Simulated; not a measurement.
# Simulated STM of Au(110)-(1x3)-Cu surface alloy, part 3 of 3

What would an STM show on Au(110)-(1x3)-Cu surface alloy at several biases?

Plane-wave DFT, PBE, built-in PAW (the session's first sound run).

So far, work function, upper face (eV): step 2 (relaxing the slab) 4.77.

**3. Band densities for the images (continued)**

Level of this step: plane-wave DFT, PBE, built-in PAW; Tersoff-Hamann images.

Band density in the ca plane at fractional y = 0.000, with atoms of Au and Cu within 0.2 Å of it.

Values in Å⁻³, 13 rows by 16 columns, each cell a mean:
```
0.00 0.01 0.02 0.02 0.00 0.02 0.03 0.00 0.02 0.03 0.01 0.00 0.00 0.00 0.00 0.00
0.00 0.00 0.01 0.01 0.01 0.01 0.01 0.01 0.01 0.01 0.00 0.00 0.00 0.00 0.00 0.00
0.00 0.00 0.01 0.01 0.01 0.00 0.00 0.01 0.01 0.00 0.00 0.00 0.00 0.00 0.00 0.00
0.00 0.01 0.02 0.02 0.00 0.02 0.02 0.00 0.04 0.01 0.00 0.00 0.00 0.00 0.00 0.00
0.00 0.01 0.03 0.04 0.00 0.04 0.04 0.01 0.15 0.03 0.00 0.00 0.00 0.00 0.00 0.00
0.00 0.00 0.01 0.01 0.00 0.01 0.01 0.00 0.01 0.01 0.00 0.00 0.00 0.00 0.00 0.00
0.00 0.00 0.00 0.01 0.01 0.00 0.00 0.01 0.01 0.00 0.00 0.00 0.00 0.00 0.00 0.00
0.00 0.00 0.01 0.01 0.00 0.01 0.01 0.00 0.01 0.01 0.00 0.00 0.00 0.00 0.00 0.00
0.00 0.01 0.03 0.04 0.00 0.04 0.04 0.01 0.04 0.03 0.01 0.00 0.00 0.00 0.00 0.00
0.00 0.00 0.02 0.01 0.00 0.01 0.01 0.00 0.01 0.02 0.00 0.00 0.00 0.00 0.00 0.00
0.00 0.00 0.00 0.01 0.01 0.00 0.00 0.01 0.01 0.01 0.00 0.00 0.00 0.00 0.00 0.00
0.00 0.00 0.01 0.01 0.00 0.01 0.01 0.00 0.01 0.01 0.00 0.00 0.00 0.00 0.00 0.00
0.00 0.01 0.03 0.03 0.00 0.03 0.03 0.00 0.03 0.03 0.01 0.00 0.00 0.00 0.00 0.00
```
Columns run along c (16.0 Å, from fractional 0.24 to 0.94 of the cell), rows up along a (12.2 Å). Atoms in or near the plane, at fractional coordinates: Au at (0.37, 0.00), Au at (0.37, 0.33), Au at (0.37, 0.67), Au at (0.50, 0.00), Au at (0.50, 0.34), Au at (0.50, 0.67), Au at (0.62, 0.00), Au at (0.62, 0.33), Cu at (0.61, 0.67).

Band density in the ca plane at fractional y = 0.000, with atoms of Au and Cu within 0.2 Å of it.

Ten steps, logarithmic in the rise over the least value, from '0' (0.0 Å⁻³) to '9' (5.5 Å⁻³), each cell a mean:
```
00000122221000122221001222210000000000000000
00000011110000011100000111100000000000000000
00000000000000000000000000000000000000000000
00000000000000000000000000000000000000000000
00000000000000000000000000000000000000000000
00000000000000000000000110000000000000000000
00000111110000111110002542100000000000000000
00000122332001333331026996310000000000000000
00000122221001232321025885210000000000000000
00000011110000011100001321100000000000000000
00000000000000000000000000000000000000000000
00000000000000000000000000000000000000000000
00000000000000000000000000000000000000000000
00000000000000000000000000000000000000000000
00000111110000111110000111110000000000000000
00000122321000223221001232210000000000000000
00000122221000122221001222210000000000000000
00000011110000000000000011100000000000000000
00000000000000000000000000000000000000000000
00000000000000000000000000000000000000000000
00000000000000000000000000000000000000000000
00000000000000000000000000000000000000000000
00000111110000111110000111110000000000000000
00000122321000223221001232210000000000000000
```
Columns run along c (16.0 Å, from fractional 0.24 to 0.94 of the cell), rows up along a (12.2 Å). Atoms in or near the plane, at fractional coordinates: Au at (0.37, 0.00), Au at (0.37, 0.33), Au at (0.37, 0.67), Au at (0.50, 0.00), Au at (0.50, 0.34), Au at (0.50, 0.67), Au at (0.62, 0.00), Au at (0.62, 0.33), Cu at (0.61, 0.67).

By hand: a state at energy E under a flat barrier decays with κ = 0.512 √(barrier in eV) Å⁻¹. For the window at +0.2 V the mean barrier is 4.80 − (+0.10) = 4.70 eV, so κ = 1.11 Å⁻¹ for states at the zone centre; the fit gives 1.27 Å⁻¹. It is larger, as for states with momentum along the surface, which decay faster.

Over the biases and setpoints the corrugation runs from 0.44 to 0.57 Å.

**4. Varying the input**

A run with a changed input: it repeats the earlier run that gave the images with kpoints.mp_grid.grid from [6, 20, 1] to [2, 5, 1]; its output block differs too.

The input, input.yaml:

```yaml
crystal:
  lattice:
    - [12.24, 0.0, 0.0]
    - [0.0, 2.8849956672, 0.0]
    - [0.0, 0.0, 23.0699913345]
  atoms:
    - { symbol: Au, position: [1.7e-09, 0.0, 0.3684440049] }
    - { symbol: Au, position: [0.3333333317, 0.0, 0.3684440049] }
    - { symbol: Au, position: [0.6666666667, 0.0, 0.3684440049] }
    - { symbol: Au, position: [0.1666666667, 0.5, 0.4309710259] }
    - { symbol: Au, position: [0.5000000017, 0.5, 0.4309710259] }
    - { symbol: Au, position: [0.8333333317, 0.5, 0.4309710259] }
    - { symbol: Au, position: [-0.0024502154, 0.0, 0.497819323] }
    - { symbol: Au, position: [0.3357835488, 0.0, 0.497819323] }
    - { symbol: Au, position: [0.6666666667, 0.0, 0.4974325384] }
    - { symbol: Au, position: [0.1666666667, 0.5, 0.5649036897] }
    - { symbol: Au, position: [0.5049477446, 0.5, 0.5706345461] }
    - { symbol: Au, position: [0.8283855888, 0.5, 0.5706345461] }
    - { symbol: Au, position: [0.0001699182, 0.0, 0.6249992758] }
    - { symbol: Au, position: [0.3331634152, 0.0, 0.6249992758] }
    - { symbol: Cu, position: [0.6666666667, 0.0, 0.6118042338] }
kpoints:
  mp_grid: { grid: [2, 5, 1] }
hamiltonian:
  xc: pbe
scf:
  occupations: { method: fermi_dirac, width: 0.05 }
  convergence: { dr2_threshold: 1.0e-09 }
  n_extra_bands: 30
efield:
  axis: 3
  dipole_correction: true
  ramp_position: 0.97
  ramp_width: 0.06
output:
  band_densities: [{ e_range: [-0.7, 0] }, { e_range: [0, 0.7] }]
  write_potential: true
  write_density: true
  volumetric_format: npy
```

Launch:

```sh
$ dft run input.yaml --threads 4 --pin off --max-ram 12288MiB --backend cpu --events-out ev --progress --plain --runs-dir out
```

Numbers of over 12 decimals in the logs are rounded to 6 here.

Log:

```text
[...]
Crystal: 15 atoms, lattice volume = 814.656 Å³
Basis set: ecut = 420 eV, 15873 PW (Γ)
Bands: 173, of which v1, the nominal top of the filled ones, is band 143 counted from 1 (142 counted from 0)
Symmetry: 4 space group operations
[...]
k-points: 6 of 10
[...]
SCF iter   1: F=—  HF=-190711.741753 eV  |F-HF|=—  |Δ(HF+E_count)|=         —  Δρ=2.69e-3  dr2=1.69e-1  ethr=1.77e-3  p=0.013 e·Å  D=2.95e-3 V/Å  ΔV_dip=-0.07 eV  dr2_dipole=1.13e-2  V_vac-E_F(+/−)=4.64/4.70 eV  ⟨swp⟩=7.2  Hψ=4191  notcnv=0  defer=65
[...]
SCF iter  11: F=-190711.758741 eV  HF=-190711.758741 eV  |F-HF|=1.60e-9  |Δ(HF+E_count)|=   1.22e-8  Δρ=2.69e-7  dr2=9.28e-10  ethr=1.00e-12  p=0.033 e·Å  D=7.40e-3 V/Å  ΔV_dip=-0.17 eV  dr2_dipole=2.23e-13  V_vac-E_F(+/−)=4.80/4.97 eV  ⟨swp⟩=16.0  Hψ=5257  notcnv=0
SCF 1 converged in 11 iterations: F = -190711.758741 eV  dr2 = 9.28e-10
[...]
SCF converged after 11 iterations
Free energy (F): -190711.758741 eV
[...]
Internal energy: -190711.709075 eV  (E = F + TS)
E sigma→0 (E₀):  -190711.733908 eV
Entropy (-TS):   -0.049666 eV (-3.311 meV/atom)
Fermi energy:    2.828674 eV
Dipole field:    D = 0.007402 V/Å  (p = 0.033325 e·Å, saw-weighted, corrected)
Work function:   Φ+ = 4.7983 eV   Φ− = 4.9691 eV
[...]
--- Band table (eV; the first three rows and the last of 6) ---
  k-point 0: bands = [... 139 lower, 1.4174, 1.4580, 1.6208, 1.6244, 1.6672, 1.9666, 2.0675, 3.1898, ... 26 higher]
  k-point 1: bands = [... 139 lower, 1.4780, 1.5151, 1.9361, 2.7362, 2.8329, 3.2401, 3.3532, 4.0079, ... 26 higher]
  k-point 2: bands = [... 139 lower, 3.0647, 3.1475, 3.5386, 4.6848, 4.6997, 4.9835, 5.1015, 5.2297, ... 26 higher]
  k-point 5: bands = [... 139 lower, 2.5704, 2.8804, 4.0725, 4.0977, 4.2994, 4.6463, 5.1465, 5.3019, ... 26 higher]
--- Band densities, each state counted as filled ---
  window                                       electrons  max residual (eV)  cut levels
  e_range: [-0.7, 0]                            2.000000             2.4e-6           0
  e_range: [0, 0.7]                             4.000000             2.3e-4           0
```

Elapsed: 33 s, on 4 threads of Arm Neoverse V2, shared host; peak memory 2.9 GiB.

```
                                      quantity  this run  earlier run  difference
                work function, upper face (eV)     4.798        4.800     -0.0019
                work function, lower face (eV)     4.969        4.985      -0.016
                 dipole along the normal (e·Å)   0.03333      0.03604     -0.0027
                decay constant at -0.7 V (Å⁻¹)     1.263        1.274      -0.011
corrugation at -0.7 V, setpoint from 3.5 Å (Å)    0.5904       0.4387        0.15
                decay constant at +0.7 V (Å⁻¹)     1.064        1.086      -0.022
corrugation at +0.7 V, setpoint from 3.5 Å (Å)    0.6682       0.5667        0.10
```

What moves beyond 0.01 in its unit (for the dipole 0.5 % and 5e-5 e·Å, for corrugations under 0.1 Å a tenth of their size): corrugation at -0.7 V, setpoint from 3.5 Å (+0.152 Å), dipole along the normal (-0.00271 e·Å), corrugation at +0.7 V, setpoint from 3.5 Å (+0.101 Å), decay constant at +0.7 V (-0.0224 Å⁻¹) and work function, lower face (-0.0158 eV), among others.

The change shows in the results, which are not taken further.

**5. Varying the input**

Another changed input: it repeats the earlier run that gave the images with scf.eigensolver.kind to davidson, basis.precision to f64, scf.occupations.method from fermi_dirac to gaussian, scf.occupations.width from 0.05 to 0.2 and basis.ecutwfc to 550 eV; its output block differs too.

input.yaml: that of step 4 with these lines changed.

```diff
@@ -22,3 +22,3 @@
 kpoints:
-  mp_grid: { grid: [2, 5, 1] }
+  mp_grid: { grid: [6, 20, 1] }
 hamiltonian:
@@ -26,5 +26,6 @@
 scf:
-  occupations: { method: fermi_dirac, width: 0.05 }
+  occupations: { method: gaussian, width: 0.2 }
   convergence: { dr2_threshold: 1.0e-09 }
   n_extra_bands: 30
+  eigensolver: { kind: davidson }
 efield:
@@ -39 +40,4 @@
   volumetric_format: npy
+basis:
+  precision: f64
+  ecutwfc: "550 eV"
```

Log:

```text
[...]
Crystal: 15 atoms, lattice volume = 814.656 Å³
Basis set: ecut = 550 eV, 23941 PW (Γ)
Bands: 173, of which v1, the nominal top of the filled ones, is band 143 counted from 1 (142 counted from 0)
Symmetry: 4 space group operations
[...]
k-points: 44 of 120
[...]
SCF iter   1: F=—  HF=-190711.703549 eV  |F-HF|=—  |Δ(HF+E_count)|=         —  Δρ=2.00e-3  dr2=2.02e-1  ethr=1.77e-3  p=0.013 e·Å  D=2.96e-3 V/Å  ΔV_dip=-0.07 eV  dr2_dipole=1.15e-2  V_vac-E_F(+/−)=4.60/4.67 eV  ⟨swp⟩=14.7  Hψ=35206  notcnv=3
[...]
SCF iter  10: F=-190711.686959 eV  HF=-190711.686959 eV  |F-HF|=1.75e-9  |Δ(HF+E_count)|=   1.14e-8  Δρ=1.85e-7  dr2=2.77e-10  ethr=7.88e-12 (applied; sched 1.47e-12)  p=0.036 e·Å  D=7.97e-3 V/Å  ΔV_dip=-0.18 eV  dr2_dipole=7.60e-15  V_vac-E_F(+/−)=4.80/4.98 eV  ⟨swp⟩=2.7  Hψ=14015  notcnv=0
SCF 1 converged in 10 iterations: F = -190711.686959 eV  dr2 = 2.77e-10
[...]
SCF converged after 10 iterations
Free energy (F): -190711.686959 eV
[...]
Internal energy: -190711.598999 eV  (E = F + TS)
E sigma→0 (E₀):  -190711.642979 eV
Entropy (-TS):   -0.087959 eV (-5.864 meV/atom)
Fermi energy:    2.840530 eV
Dipole field:    D = 0.007968 V/Å  (p = 0.035871 e·Å, saw-weighted, corrected)
Work function:   Φ+ = 4.7970 eV   Φ− = 4.9808 eV
[...]
--- Band table (eV; the first three rows and the last of 44) ---
  k-point 0: bands = [... 139 lower, 1.3801, 1.4308, 1.5916, 1.5968, 1.6375, 1.9456, 2.0461, 3.1675, ... 26 higher]
  k-point 1: bands = [... 139 lower, 1.3483, 1.5094, 1.5341, 1.6919, 1.7355, 2.1122, 2.1942, 3.2476, ... 26 higher]
  k-point 2: bands = [... 139 lower, 1.3165, 1.4671, 1.6203, 1.9444, 2.0091, 2.4497, 2.5312, 3.4538, ... 26 higher]
  k-point 43: bands = [... 139 lower, 3.4046, 3.6332, 3.8648, 4.0155, 4.1371, 4.1540, 5.3879, 5.4798, ... 26 higher]
--- Band densities, each state counted as filled ---
  window                                       electrons  max residual (eV)  cut levels
  e_range: [-0.7, 0]                            3.200000             1.0e-5           0
  e_range: [0, 0.7]                             3.266667             4.1e-4           0
```

The job ended after 11 min (4 threads; peak memory 8.9 GiB).

```
                                      quantity  this run  earlier run  difference
                work function, upper face (eV)     4.797        4.800     -0.0033
                work function, lower face (eV)     4.981        4.985     -0.0041
                 dipole along the normal (e·Å)   0.03587      0.03604     -1.7e-4
                decay constant at -0.7 V (Å⁻¹)     1.274        1.274     -2.2e-4
corrugation at -0.7 V, setpoint from 3.5 Å (Å)    0.4429       0.4387      0.0043
                decay constant at +0.7 V (Å⁻¹)     1.086        1.086     -2.8e-4
corrugation at +0.7 V, setpoint from 3.5 Å (Å)    0.5704       0.5667      0.0037
```

Nothing in the table moves by 0.01 in its unit (for the dipole 0.5 % and 5e-5 e·Å). The run took 10 SCF cycles against 11.

The change did no harm here.

**6. Summary of results**

```json
{
  "work function": "4.80 eV",
  "filled states, sample bias -0.2 V, setpoint the mean density at 3.5 Å": "corrugation 0.49 Å, highest over Au",
  "filled states, sample bias -0.7 V, setpoint the mean density at 3.5 Å": "corrugation 0.44 Å, highest over Au",
  "filled states, sample bias -1.5 V, setpoint the mean density at 3.5 Å": "corrugation 0.45 Å, highest over Au",
  "empty states, sample bias +0.2 V, setpoint the mean density at 3.5 Å": "corrugation 0.51 Å, highest over Au",
  "empty states, sample bias +0.7 V, setpoint the mean density at 3.5 Å": "corrugation 0.57 Å, highest over Au",
  "empty states, sample bias +1.5 V, setpoint the mean density at 3.5 Å": "corrugation 0.52 Å, highest over Au"
}
```

The bright spots lie over Au in the filled states and over Au in the empty states, with corrugations from 0.44 to 0.57 Å. Between 3 and 5 Å the density falls as exp(−2κz) with κ from 1.05 to 1.28 Å⁻¹, so the current drops by a factor of 8.1 to 13 per ångström. The Tersoff-Hamann model takes an s-wave tip and leaves out forces between tip and sample. The in-plane cell was held at the value typed in, not relaxed. Spin-orbit coupling is left out, which matters for the bands of elements this heavy.

[Logs are printed without paths, hosts, clocks, repeated set-up lines and the standing remarks that a program may print on its own settings, such as how far it seeks lower states.]

[Hosts, paths, dates, database ids (printed as entryN), source tags and the programs' standing remarks are cut or masked in the printed files.]
